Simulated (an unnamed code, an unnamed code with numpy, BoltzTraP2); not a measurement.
# Sc2AsP (invented, CuAu-ordered zincblende type): band edges, effective masses and transport, part 3 of 3

How do electrons and holes move in Sc2AsP (invented, CuAu-ordered zincblende type)? Find the band edges, their curvature and the transport coefficients against doping.

unnamed code; DFT PBEsol, scalar-relativistic, plane waves, PAW.

So far, gap on the ground-state mesh (eV): step 2 (a first look on a coarse mesh) 1.59; step 3 (rough relaxation) 1.35; step 5 (tighter thresholds) 1.35; step 6 (band mesh and path) 1.35; step 7 (curvature at the band edges) 1.35.

## (8) Transport from the interpolated bands

Boltzmann transport with one relaxation time: doping only moves the chemical potential, and τ drops out of the Seebeck and Hall coefficients.

This step: DFT PBEsol, scalar-relativistic, plane waves, PAW (unnamed code with numpy post-processing).

This step gave:

```yaml
hole_density_of_states_mass_at_300_k: 7.98 m_e, all valleys
electron_density_of_states_mass_at_300_k: 2.13 m_e, all valleys; rough where light
gap_used: 1.354 eV
```

Rigid bands, constant relaxation time; rows that the mesh does not resolve are left out; y agrees with x. Transport, by row, the first 40 of 48 rows:

| T (K) | doping (cm^-3, + holes) | mu - E_VBM (eV) | S x (uV/K) | S z (uV/K) | sigma/tau x (1/(Ω m s)) | sigma/tau z (1/(Ω m s)) | kappa_e/tau x (W/(m K s)) | kappa_e/tau z (W/(m K s)) | S² sigma/tau x (W/(m K² s)) | S² sigma/tau z (W/(m K² s)) | R_H, B along z (cm³/C) | Lorenz number (1e-8 V²/K²) | conductivity mass (m_e) | minority/majority carriers | mean S with tau ~ 1/DOS (uV/K) |
| --- | --- | --- | --- | --- | --- | --- | --- | --- | --- | --- | --- | --- | --- | --- | --- |
| 300 | -1.00e21 | 1.497 | -93.3 | -123.2 | 1.89e19 | 1.47e19 | 1.33e14 | 1.12e14 | 1.64e11 | 2.23e11 | -0.00531 | 2.4 | 1.61 | 4.00e-26 | -46.2 |
| 300 | -3.00e20 | 1.421 | -147.4 | -166.1 | 5.66e18 | 3.64e18 | 4.05e13 | 3.21e13 | 1.23e11 | 1.00e11 | -0.0189 | 2.52 | 1.7 | 2.50e-24 | -81.1 |
| 300 | -1.00e20 | 1.372 | -219.5 | -228 | 1.82e18 | 1.16e18 | 1.26e13 | 9.66e12 | 8.79e10 | 6.01e10 | -0.0579 | 2.41 | 1.76 | 5.00e-23 | -157.4 |
| 300 | -3.00e19 | 1.333 | -315.1 | -320.1 | 5.37e17 | 3.42e17 | 3.60e12 | 2.72e12 | 5.33e10 | 3.50e10 | -0.195 | 2.34 | 1.79 | 7.60e-22 | -254.2 |
| 300 | -1.00e19 | 1.302 | -407.5 | -411.5 | 1.78e17 | 1.13e17 | 1.18e12 | 8.88e11 | 2.95e10 | 1.92e10 | -0.587 | 2.31 | 1.8 | 7.50e-21 | -346.7 |
| 300 | -3.00e18 | 1.27 | -510.4 | -514.1 | 5.32e16 | 3.39e16 | 3.51e11 | 2.64e11 | 1.38e10 | 8.97e9 | -1.96 | 2.3 | 1.81 | 8.60e-20 | -449.7 |
| 300 | -1.00e18 | 1.242 | -604.9 | -608.5 | 1.77e16 | 1.13e16 | 1.17e11 | 8.79e10 | 6.48e9 | 4.19e9 | -5.87 | 2.3 | 1.81 | 7.80e-19 | -544.1 |
| 300 | -1.00e17 | 1.182 | -803.2 | -806.7 | 1.77e15 | 1.13e15 | 1.17e10 | 8.78e9 | 1.14e9 | 7.36e8 | -58.8 | 2.29 | 1.81 | 7.80e-17 | -742.5 |
| 300 | 1.00e17 | 0.2234 | 973.2 | 994.8 | 8.85e14 | 8.48e14 | 4.44e9 | 3.94e9 | 8.39e8 | 8.39e8 | 77 | 1.63 | 3.23 | 7.80e-17 | 872.1 |
| 300 | 1.00e18 | 0.1638 | 774.8 | 796.4 | 8.85e15 | 8.48e15 | 4.44e10 | 3.94e10 | 5.32e9 | 5.38e9 | 7.7 | 1.63 | 3.23 | 7.80e-19 | 673.7 |
| 300 | 3.00e18 | 0.1354 | 680.2 | 701.7 | 2.66e16 | 2.54e16 | 1.33e11 | 1.18e11 | 1.23e10 | 1.25e10 | 2.57 | 1.63 | 3.23 | 8.70e-20 | 579.1 |
| 300 | 1.00e19 | 0.1042 | 576.7 | 598.1 | 8.84e16 | 8.47e16 | 4.43e11 | 3.93e11 | 2.94e10 | 3.03e10 | 0.772 | 1.63 | 3.23 | 7.80e-21 | 475.7 |
| 300 | 3.00e19 | 0.0756 | 482.6 | 503.9 | 2.64e17 | 2.54e17 | 1.32e12 | 1.17e12 | 6.15e10 | 6.44e10 | 0.258 | 1.63 | 3.24 | 8.60e-22 | 381.9 |
| 300 | 1.00e20 | 0.0439 | 380.7 | 401.4 | 8.70e17 | 8.42e17 | 4.35e12 | 3.85e12 | 1.26e11 | 1.36e11 | 0.0782 | 1.62 | 3.27 | 7.60e-23 | 281.1 |
| 300 | 3.00e20 | 0.0138 | 290.9 | 310 | 2.53e18 | 2.49e18 | 1.26e13 | 1.11e13 | 2.14e11 | 2.40e11 | 0.0268 | 1.6 | 3.36 | 7.90e-24 | 194.7 |
| 300 | 1.00e21 | -0.0226 | 199.6 | 213.6 | 7.72e18 | 8.00e18 | 3.82e13 | 3.39e13 | 3.08e11 | 3.65e11 | 0.00879 | 1.57 | 3.61 | 5.80e-25 | 116.2 |
| 600 | -1.00e21 | 1.472 | -161.6 | -190.1 | 1.84e19 | 1.64e19 | 2.31e14 | 2.03e14 | 4.80e11 | 5.95e11 | -0.0046 | 2.08 | 1.59 | 1.00e-12 | -107.3 |
| 600 | -3.00e20 | 1.379 | -244.5 | -278.5 | 5.56e18 | 4.42e18 | 7.23e13 | 6.31e13 | 3.33e11 | 3.43e11 | -0.0169 | 2.23 | 1.63 | 2.10e-11 | -169.7 |
| 600 | -1.00e20 | 1.312 | -330.9 | -364.8 | 1.85e18 | 1.42e18 | 2.43e13 | 2.13e13 | 2.02e11 | 1.88e11 | -0.0519 | 2.28 | 1.65 | 2.30e-10 | -251.5 |
| 600 | -3.00e19 | 1.245 | -431.5 | -465 | 5.53e17 | 4.18e17 | 7.28e12 | 6.43e12 | 1.03e11 | 9.05e10 | -0.175 | 2.29 | 1.66 | 2.80e-9 | -350.8 |
| 600 | -1.00e19 | 1.187 | -525.2 | -558.6 | 1.84e17 | 1.39e17 | 2.43e12 | 2.14e12 | 5.08e10 | 4.33e10 | -0.526 | 2.3 | 1.67 | 2.60e-8 | -444.2 |
| 600 | -3.00e18 | 1.125 | -628.6 | -662 | 5.52e16 | 4.16e16 | 7.28e11 | 6.43e11 | 2.18e10 | 1.82e10 | -1.75 | 2.3 | 1.67 | 2.90e-7 | -547.5 |
| 600 | -1.00e18 | 1.068 | -723.2 | -756.5 | 1.84e16 | 1.39e16 | 2.43e11 | 2.15e11 | 9.63e9 | 7.93e9 | -5.26 | 2.3 | 1.67 | 2.60e-6 | -642 |
| 600 | -1.00e17 | 0.9487 | -921.3 | -954.6 | 1.84e15 | 1.39e15 | 2.49e10 | 2.21e10 | 1.56e9 | 1.26e9 | -52.6 | 2.37 | 1.67 | 2.60e-4 | -840.3 |
| 600 | 1.00e17 | 0.5222 | 1066 | 1061 | 5.75e14 | 5.85e14 | 6.66e9 | 5.25e9 | 6.54e8 | 6.59e8 | 132 | 1.78 | 4.87 | 2.60e-4 | 995.2 |
| 600 | 1.00e18 | 0.4032 | 870.1 | 864.7 | 5.75e15 | 5.85e15 | 4.56e10 | 3.64e10 | 4.35e9 | 4.37e9 | 13.2 | 1.23 | 4.87 | 2.60e-6 | 811.9 |
| 600 | 3.00e18 | 0.3464 | 775.5 | 770 | 1.72e16 | 1.75e16 | 1.36e11 | 1.09e11 | 1.04e10 | 1.04e10 | 4.4 | 1.22 | 4.87 | 2.90e-7 | 717.4 |
| 600 | 1.00e19 | 0.2841 | 671.7 | 666.3 | 5.74e16 | 5.84e16 | 4.54e11 | 3.63e11 | 2.59e10 | 2.59e10 | 1.32 | 1.22 | 4.88 | 2.60e-8 | 613.8 |
| 600 | 3.00e19 | 0.2272 | 577.2 | 571.6 | 1.72e17 | 1.75e17 | 1.36e12 | 1.09e12 | 5.74e10 | 5.72e10 | 0.441 | 1.22 | 4.88 | 2.90e-9 | 519.4 |
| 600 | 1.00e20 | 0.1646 | 473.7 | 467.9 | 5.72e17 | 5.82e17 | 4.53e12 | 3.62e12 | 1.28e11 | 1.28e11 | 0.133 | 1.22 | 4.9 | 2.60e-10 | 416.6 |
| 600 | 3.00e20 | 0.1068 | 379.8 | 373.5 | 1.70e18 | 1.73e18 | 1.35e13 | 1.08e13 | 2.45e11 | 2.42e11 | 0.0448 | 1.23 | 4.94 | 2.80e-11 | 324.5 |
| 600 | 1.00e21 | 0.0412 | 278.6 | 270.3 | 5.48e18 | 5.60e18 | 4.43e13 | 3.58e13 | 4.25e11 | 4.10e11 | 0.0141 | 1.25 | 5.11 | 2.40e-12 | 229.5 |
| 900 | -1.00e21 | 1.436 | -205.2 | -225.1 | 1.80e19 | 1.73e19 | 2.98e14 | 2.65e14 | 7.59e11 | 8.78e11 | -0.00408 | 1.79 | 1.58 | 4.50e-8 | -159.3 |
| 900 | -3.00e20 | 1.319 | -299.8 | -325.5 | 5.45e18 | 4.93e18 | 9.20e13 | 8.02e13 | 4.90e11 | 5.22e11 | -0.0147 | 1.85 | 1.6 | 6.70e-7 | -237.6 |
| 900 | -1.00e20 | 1.226 | -391.1 | -418.4 | 1.82e18 | 1.61e18 | 3.10e13 | 2.70e13 | 2.78e11 | 2.82e11 | -0.0452 | 1.88 | 1.61 | 6.60e-6 | -323.9 |
| 900 | -3.00e19 | 1.131 | -493.5 | -521.4 | 5.46e17 | 4.80e17 | 9.36e12 | 8.15e12 | 1.33e11 | 1.30e11 | -0.152 | 1.9 | 1.61 | 7.60e-5 | -424.6 |
| 900 | -1.00e19 | 1.044 | -587.4 | -615.5 | 1.82e17 | 1.60e17 | 3.22e12 | 2.82e12 | 6.29e10 | 6.05e10 | -0.457 | 1.96 | 1.61 | 6.90e-4 | -518.3 |
| 900 | -3.00e18 | 0.9514 | -687 | -714.7 | 5.52e16 | 4.83e16 | 1.30e12 | 1.18e12 | 2.60e10 | 2.47e10 | -1.5 | 2.64 | 1.61 | 0.0076 | -620.6 |
| 900 | -1.00e18 | 0.8704 | -750.9 | -775.3 | 1.97e16 | 1.73e16 | 1.34e12 | 1.29e12 | 1.11e10 | 1.04e10 | -4.1 | 7.76 | - | 0.061 | -706.2 |
| 900 | -1.00e17 | 0.7768 | -597.2 | -594.6 | 6.82e15 | 6.07e15 | 3.01e12 | 2.93e12 | 2.43e9 | 2.15e9 | -8.65 | 50.4 | - | 0.69 | -763.2 |

Mean of the diagonal. Table of Seebeck coefficient by p-type doping:

| p-type doping (cm^-3) | 300 K (μV/K) | 600 K (μV/K) | 900 K (μV/K) |
| --- | --- | --- | --- |
| 1.0e17 | 980 | 1065 | -388 |
| 1.0e18 | 782 | 868 | 540 |
| 3.0e18 | 687 | 774 | 760 |
| 1.0e19 | 584 | 670 | 707 |
| 3.0e19 | 490 | 575 | 616 |
| 1.0e20 | 388 | 472 | 513 |
| 3.0e20 | 297 | 378 | 419 |
| 1.0e21 | 204 | 276 | 316 |

The density of states has structure finer than the step of the table below, so its rows give means over 0.1 eV, whole bins alone (the curve runs from -1.5 to 2.84 eV). Peaks (eV: height): -0.50: 15.0, -0.18: 22.3, 2.82: 11.0.

The density of states by energy, zero at the valence-band maximum; means over each step:

| energy (eV) | density of states (states/eV/cell) |
| --- | --- |
| -1.4 | 1.15 |
| -1.3 | 0.948 |
| -1.2 | 1.98 |
| -1.1 | 2.65 |
| -1.0 | 3.01 |
| -0.9 | 3.46 |
| -0.8 | 3.97 |
| -0.7 | 4.37 |
| -0.6 | 6.93 |
| -0.5 | 11.9 |
| -0.4 | 9.73 |
| -0.3 | 7.03 |
| -0.2 | 14.2 |
| -0.1 | 11.2 |
| 0.0 | 1.14 |
| 0.1 | 0 |
| 0.2 | 0 |
| 0.3 | 0 |
| 0.4 | 0 |
| 0.5 | 0 |
| 0.6 | 0 |
| 0.7 | 0 |
| 0.8 | 0 |
| 0.9 | 0 |
| 1.0 | 0 |
| 1.1 | 0 |
| 1.2 | 0 |
| 1.3 | 0.00795 |
| 1.4 | 0.416 |
| 1.5 | 1.40 |
| 1.6 | 2.53 |
| 1.7 | 2.70 |
| 1.8 | 2.66 |
| 1.9 | 2.62 |
| 2.0 | 2.67 |
| 2.1 | 2.70 |
| 2.2 | 2.84 |
| 2.3 | 3.12 |
| 2.4 | 3.72 |
| 2.5 | 4.55 |
| 2.6 | 3.98 |
| 2.7 | 6.42 |

Settings: bands on 14×14×10 points, 1380 star functions (5 a point), sums on 81×81×60; no shift of the gap.

The thermal density-of-states mass of electrons, 2.1 mₑ, agrees with 2.3 mₑ from the curvature and the valley count.

## (9) BoltzTraP2

A public code on the same bands checks the own sums.

This step: DFT PBEsol, scalar-relativistic, plane waves, PAW; rigid bands, constant relaxation time (BoltzTraP2 26.3.1).

On the command line:

```sh
$ btp2 -vv -n 2 interpolate -m 5 -e -0.1 -E 0.1 boltztrap.boltztrap
$ btp2 -vv -n 2 integrate interpolation.bt2 250:800:250
```

Numbers of over 12 decimals in the logs are rounded to 6 here.

The log of the run:

```text
[... loader messages cut ...]
INFO    │ successfully loaded a VASP calculation
INFO    │ Fermi energy: 0.228448
INFO    │ Number of independent second-order linear response tensors: 2
INFO    │ Nvalence (before BANDANA) = 42.0
INFO    │ BANDANA output
INFO    │ 15 0.122629 0.148483 True
INFO    │ 16 0.122629 0.180630 True
INFO    │ 17 0.155064 0.202135 True
INFO    │ 18 0.162555 0.202135 True
INFO    │ 19 0.184481 0.203563 True
INFO    │ 20 0.193814 0.203563 True
INFO    │ 21 0.253330 0.312378 True
INFO    │ 22 0.260218 0.315672 True
INFO    │ 23 0.298239 0.316236 True
INFO    │ 24 0.302017 0.327407 True
INFO    │ 25 0.315897 0.380541 True
INFO    │ 26 0.319267 0.380541 True
INFO    │ Nvalence (after BANDANA chops off low and high lying bands) = 12.0
INFO    │ there are 216 irreducible k points in the input
INFO    │ 1080 irreducible k points have been requested
INFO    │ 16 unique rotations
INFO    │ 17280 total k points in the sphere
INFO    │ 1310 irreducible k points have been generated
INFO    │ the interpolation took 0.128 s
INFO    │ about to save the results to <dir>
INFO    │ saving the results took 0.0677 s
INFO    │ successfully loaded a BT2 calculation
INFO    │ Fermi energy: 0.228448
INFO    │ sucessfully loaded interpolation.bt2
INFO    │ rebuilding the bands took 0.25 s
INFO    │ computing the DOS took 0.124 s
INFO    │ smoothing the DOS took 0.000496 s
INFO    │ Temperatures: [250. 500. 750.]
INFO    │ Fermi level from DFT: 0.228448
INFO    │ Refined Fermi level: 0.228532
INFO    │ Intrinsic chemical potential for each T: [0.22853225 0.22853225 0.22853225]
INFO    │ Chemical potentials: [0.14466947 0.14506505 0.14546062 0.1458562  0.14625178 0.14664736
INFO    │  ...
INFO    │ computing the FD moments took 0.106 s
INFO    │ trace output file: interpolation.trace
INFO    │ conductivity/seebeck output file: interpolation.condtens
INFO    │ Hall coefficient output file: interpolation.halltens
INFO    │ JSON output file: interpolation.btj
```

The job ended after 3.3 s (2 threads of Intel Xeon 6975P-C (Granite Rapids), shared host; peak memory 0.65 GiB; 3.6 s of CPU time).

Resolved: 1.6 or more steps of the interpolation mesh to the thermal or Fermi wavevector, and some 400 points in the thermal shell; interpolated between the rows of .condtens and .halltens to the stated doping; y agrees with x. Transport, by row:

| T (K) | doping (cm^-3, + holes) | mu - E_VBM (eV) | S x (uV/K) | S z (uV/K) | sigma/tau x (1/(Ω m s)) | sigma/tau z (1/(Ω m s)) | kappa_e/tau x (W/(m K s)) | kappa_e/tau z (W/(m K s)) | R_H xyz, B along z (cm³/C) | resolved by the mesh |
| --- | --- | --- | --- | --- | --- | --- | --- | --- | --- | --- |
| 250 | -1.00e21 | 1.5 | -79.6 | -107 | 1.90e19 | 1.45e19 | 1.13e14 | 9.25e13 | -0.00534 | yes |
| 250 | -3.00e20 | 1.426 | -125.2 | -137 | 5.69e18 | 3.56e18 | 3.41e13 | 2.56e13 | -0.019 | yes |
| 250 | -1.00e20 | 1.379 | -194.5 | -196.2 | 1.80e18 | 1.13e18 | 1.02e13 | 7.22e12 | -0.0591 | no |
| 250 | -3.00e19 | 1.344 | -287.2 | -287.7 | 5.21e17 | 3.30e17 | 2.91e12 | 1.99e12 | -0.2 | yes |
| 250 | -1.00e19 | 1.317 | -378 | -378.5 | 1.72e17 | 1.09e17 | 9.53e11 | 6.47e11 | -0.602 | yes |
| 250 | -1.00e18 | 1.266 | -574.6 | -575.2 | 1.72e16 | 1.09e16 | 9.43e10 | 6.36e10 | -6.02 | yes |
| 250 | 1.00e18 | 0.1278 | 742.8 | 769.2 | 9.88e15 | 9.00e15 | 4.54e10 | 4.24e10 | 6.99 | yes |
| 250 | 1.00e19 | 0.0781 | 544.9 | 571.3 | 9.85e16 | 8.99e16 | 4.54e11 | 4.23e11 | 0.7 | yes |
| 250 | 3.00e19 | 0.0542 | 451.2 | 477.5 | 2.94e17 | 2.69e17 | 1.36e12 | 1.26e12 | 0.234 | yes |
| 250 | 1.00e20 | 0.0274 | 350.8 | 376.7 | 9.65e17 | 8.93e17 | 4.42e12 | 4.09e12 | 0.0711 | yes |
| 250 | 3.00e20 | 0.0015 | 264.1 | 288.2 | 2.78e18 | 2.64e18 | 1.25e13 | 1.16e13 | 0.0244 | yes |
| 250 | 1.00e21 | -0.0306 | 178.4 | 196.7 | 8.33e18 | 8.48e18 | 3.63e13 | 3.43e13 | 0.00809 | yes |
| 500 | -1.00e21 | 1.482 | -142.4 | -172.7 | 1.86e19 | 1.60e19 | 2.02e14 | 1.77e14 | -0.00477 | yes |
| 500 | -3.00e20 | 1.396 | -218.5 | -251.7 | 5.61e18 | 4.19e18 | 6.32e13 | 5.50e13 | -0.0175 | yes |
| 500 | -1.00e20 | 1.336 | -301.7 | -332.6 | 1.85e18 | 1.33e18 | 2.10e13 | 1.84e13 | -0.0542 | yes |
| 500 | -3.00e19 | 1.279 | -401.1 | -430.6 | 5.52e17 | 3.91e17 | 6.28e12 | 5.50e12 | -0.183 | yes |
| 500 | -1.00e19 | 1.23 | -494.4 | -523.6 | 1.84e17 | 1.30e17 | 2.09e12 | 1.83e12 | -0.549 | yes |
| 500 | -1.00e18 | 1.13 | -692.1 | -721.1 | 1.83e16 | 1.29e16 | 2.08e11 | 1.82e11 | -5.5 | yes |
| 500 | 1.00e18 | 0.3208 | 847.5 | 848.1 | 6.41e15 | 6.56e15 | 4.39e10 | 3.43e10 | 11.5 | yes |
| 500 | 1.00e19 | 0.2215 | 649.3 | 649.9 | 6.41e16 | 6.56e16 | 4.42e11 | 3.47e11 | 1.15 | yes |
| 500 | 3.00e19 | 0.1741 | 554.8 | 555.3 | 1.92e17 | 1.97e17 | 1.33e12 | 1.04e12 | 0.384 | yes |
| 500 | 1.00e20 | 0.1218 | 451.5 | 451.7 | 6.37e17 | 6.53e17 | 4.41e12 | 3.47e12 | 0.116 | yes |
| 500 | 3.00e20 | 0.0734 | 358.1 | 357.5 | 1.88e18 | 1.94e18 | 1.31e13 | 1.03e13 | 0.0392 | yes |
| 500 | 1.00e21 | 0.0178 | 258.3 | 255 | 6.02e18 | 6.26e18 | 4.24e13 | 3.35e13 | 0.0124 | yes |
| 750 | -1.00e21 | 1.455 | -185.9 | -209.8 | 1.82e19 | 1.70e19 | 2.67e14 | 2.37e14 | -0.00429 | yes |
| 750 | -3.00e20 | 1.351 | -276.1 | -306.3 | 5.51e18 | 4.73e18 | 8.31e13 | 7.25e13 | -0.0156 | yes |
| 750 | -1.00e20 | 1.272 | -365.6 | -397.3 | 1.84e18 | 1.53e18 | 2.80e13 | 2.45e13 | -0.0481 | yes |
| 750 | -3.00e19 | 1.191 | -467.4 | -499.4 | 5.51e17 | 4.54e17 | 8.43e12 | 7.37e12 | -0.162 | yes |
| 750 | -1.00e19 | 1.119 | -561.4 | -593.6 | 1.84e17 | 1.51e17 | 2.81e12 | 2.46e12 | -0.487 | yes |
| 750 | -1.00e18 | 0.9694 | -758.8 | -790.8 | 1.84e16 | 1.51e16 | 2.98e11 | 2.64e11 | -4.87 | yes |
| 750 | 1.00e18 | 0.5298 | 886 | 878 | 5.11e15 | 5.10e15 | 1.18e11 | 9.87e10 | 15.4 | yes |
| 750 | 1.00e19 | 0.381 | 696.2 | 686.7 | 5.08e16 | 5.08e16 | 4.87e11 | 4.23e11 | 1.56 | yes |
| 750 | 3.00e19 | 0.3099 | 601.7 | 592.1 | 1.52e17 | 1.52e17 | 1.45e12 | 1.26e12 | 0.519 | yes |
| 750 | 1.00e20 | 0.2318 | 498.1 | 488.4 | 5.07e17 | 5.06e17 | 4.83e12 | 4.21e12 | 0.156 | yes |
| 750 | 3.00e20 | 0.1599 | 403.9 | 393.9 | 1.51e18 | 1.51e18 | 1.45e13 | 1.26e13 | 0.0526 | yes |
| 750 | 1.00e21 | 0.0788 | 301.7 | 290.5 | 4.91e18 | 4.90e18 | 4.78e13 | 4.23e13 | 0.0163 | yes |

## (10) Summary of results

```yaml
gap: 1.354 eV, indirect
valence_band_maximum: Γ
conduction_band_minimum: M
electron_masses_m: 2.08, 2.08, 2.88
hole_masses_along_100_from_the_top_branch_down_m: 11, 0.458
hole_masses_along_001_from_the_top_branch_down_m: 2.33, 2.33
seebeck_coefficient_at_300_k_n_type_1e19_cm_minus3_x_y_z: -408, -408, -412 µV/K
seebeck_coefficient_at_300_k_p_type_1e19_cm_minus3_x_y_z: 577, 577, 598 µV/K
```

Sc2AsP (invented, CuAu-ordered zincblende type) has an indirect gap of 1.35 eV at this level, from Γ to M, with conductivity masses of 2.3 mₑ (from the curvature) for electrons and 3.2 mₑ (thermal average) for holes. A second conduction valley lies only 0.097 eV higher and fills at high doping or temperature. The valence top is 2-fold degenerate, so holes have several branches whose masses depend on direction. At 1e20 cm⁻³ and 300 K the power factor over τ is larger for holes, by a factor of 1.6; equal relaxation times are assumed, which favours heavy bands. At low doping and high temperature, carriers excited across this gap cut the Seebeck coefficient and raise the Lorenz number. Between 1e17 and 1e18 cm⁻³ the Seebeck coefficient of holes falls by 198 µV/K, the (k/e) ln 10 = 198 µV/K a decade of a non-degenerate gas. At 300 K and 1e18 cm⁻³ the electrons give a Lorenz number of 2.30e-8 V²/K², against 1.86e-8 for one parabolic band: non-parabolic or further bands raise it, and so does an edge that the interpolation resolves poorly, so the value is rough. Semilocal functionals usually give gaps that are too small, and light masses that are too light along with them. Spin–orbit coupling is left out, which can shift and split bands of the heavier elements. The structure was built on a prototype and is not known to exist; its stability against other structures was not tested.

[Launcher and loader lines and one remark on files are left out of these logs.]

[Logs are printed without paths, hosts, clocks, repeated set-up lines and the standing remarks that a program may print on its own settings, such as how far it seeks lower states.]

[Hosts, paths, dates, database ids (printed as entryN), source tags and the programs' standing remarks are cut or masked in the printed files.]
